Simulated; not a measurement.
# BeBrF (built on the sites of a database entry of BaBrF), mode at Γ of 327.0i cm⁻¹, pattern of space group no. 11: energy from the parent against largest atomic shift, fitted and tested on a withheld row

System: BeBrF (built on the sites of a database entry of BaBrF), mode at Γ of 327.0i cm⁻¹, pattern of space group no. 11, 2 Be, 2 Br and 2 F in the cell. Cell as run: a = 3.244, b = 3.244, c = 8.278 Å, angles 90.0, 90.0, 90.0°, 6 atoms. From the study “What BeBrF (built on the sites of a database entry of BaBrF) distorts into”.

Method: DFT PBEsol, scalar-relativistic, plane waves, PAW. Settings shared by all rows: cutoff 420 eV. Each path keeps the symmetry of its pattern, so a lower phase may lie along a pattern not tried. The starting cell was built on a prototype and not taken from a measurement, so the phase need not exist.

Results; the value marked ? is withheld:

```csv
largest atomic shift (Å),energy from the parent (meV/atom)
0,0.00
0.04,-0.99
0.08,-3.92
0.14,-11.65
0.22,-26.87
0.32,-49.35
0.45,?
0.6,-50.04
```

**Question.** Fit the rows given and predict the energy from the parent at largest atomic shift = 0.45 Å.

**Law.** Measured from the parent, where it is zero, the energy is expanded in even powers of the amplitude, as for a mode whose two signs are alike. In symbols, E = c2 u² + c4 u⁴ + c6 u⁶, with energy from the parent in meV/atom.

**Fit.** Least squares on 6 rows gives c2 = -621.19, c4 = 1368.08 and c6 = -79.61.

```csv
largest atomic shift (Å),computed,fit,computed − fit
0.04,-0.99,-0.990,0.000
0.08,-3.92,-3.920,0.000
0.14,-11.65,-11.650,0.000
0.22,-26.87,-26.870,0.000
0.32,-49.35,-49.350,0.000
0.6,-50.04,-50.040,0.000
```

The quadratic term is negative, so the parent is unstable along this mode; the fit's minimum lies at u = 0.481 Å, 71.5 meV/atom down.

**Prediction.** At largest atomic shift = 0.45 Å the law predicts -70.352 meV/atom. The computed value is -70.30 meV/atom, 0.052 above the prediction (0.1 % of it). The row lies between fitted rows, so this is an interpolation.

Wall times in the study that this comes from, which may hold more runs than are used here (BeBrF, 6 atoms, cutoff 420 eV), all on 8 threads of AMD EPYC 9R14 (Zen 4), shared host:

| run | level | k-mesh | q-mesh | runs | wall time |
| --- | --- | --- | --- | --- | --- |
| SCF | PBEsol | 6×6×4 | – | 1 | 0.39 s |
| cell relaxation | PBEsol | 6×6×4 | – | 2 | 8 to 13 s each |
| cell relaxation | PBEsol | 8×8×4 | – | 6 | 3.5 s to 2.1 min each |
| SCF | PBEsol, spin-orbit | 8×8×4 | – | 1 | 2.3 s |
| DFPT phonons | PBEsol | 8×8×4 | – | 1 | 19 s |
| DFPT phonons | PBEsol | 8×8×4 | 4×4×2 | 1 | 2.1 min |
| SCF | PBEsol | 8×8×4 | – | 42 | 0.57 to 1.9 s each |
| cell relaxation | PBEsol | 4×4×4 | – | 1 | 10 s |
| DFPT phonons | PBEsol | 4×4×4 | – | 1 | 24 s |
| cell relaxation | PBEsol | 6×6×2 | – | 1 | 2.9 s |
| DFPT phonons | PBEsol | 6×6×2 | – | 1 | 15 s |
| cell relaxation | PBEsol | 6×4×4 | – | 1 | 6.2 s |
| DFPT phonons | PBEsol | 6×4×4 | – | 1 | 24 s |
| DFPT phonons | PBEsol | 6×6×4 | – | 1 | 28 s |

[Logs are printed without paths, hosts, clocks, repeated set-up lines and the standing remarks that a program may print on its own settings, such as how far it seeks lower states.]

[Hosts, paths, dates, database ids (printed as entryN), source tags and the programs' standing remarks are cut or masked in the printed files.]
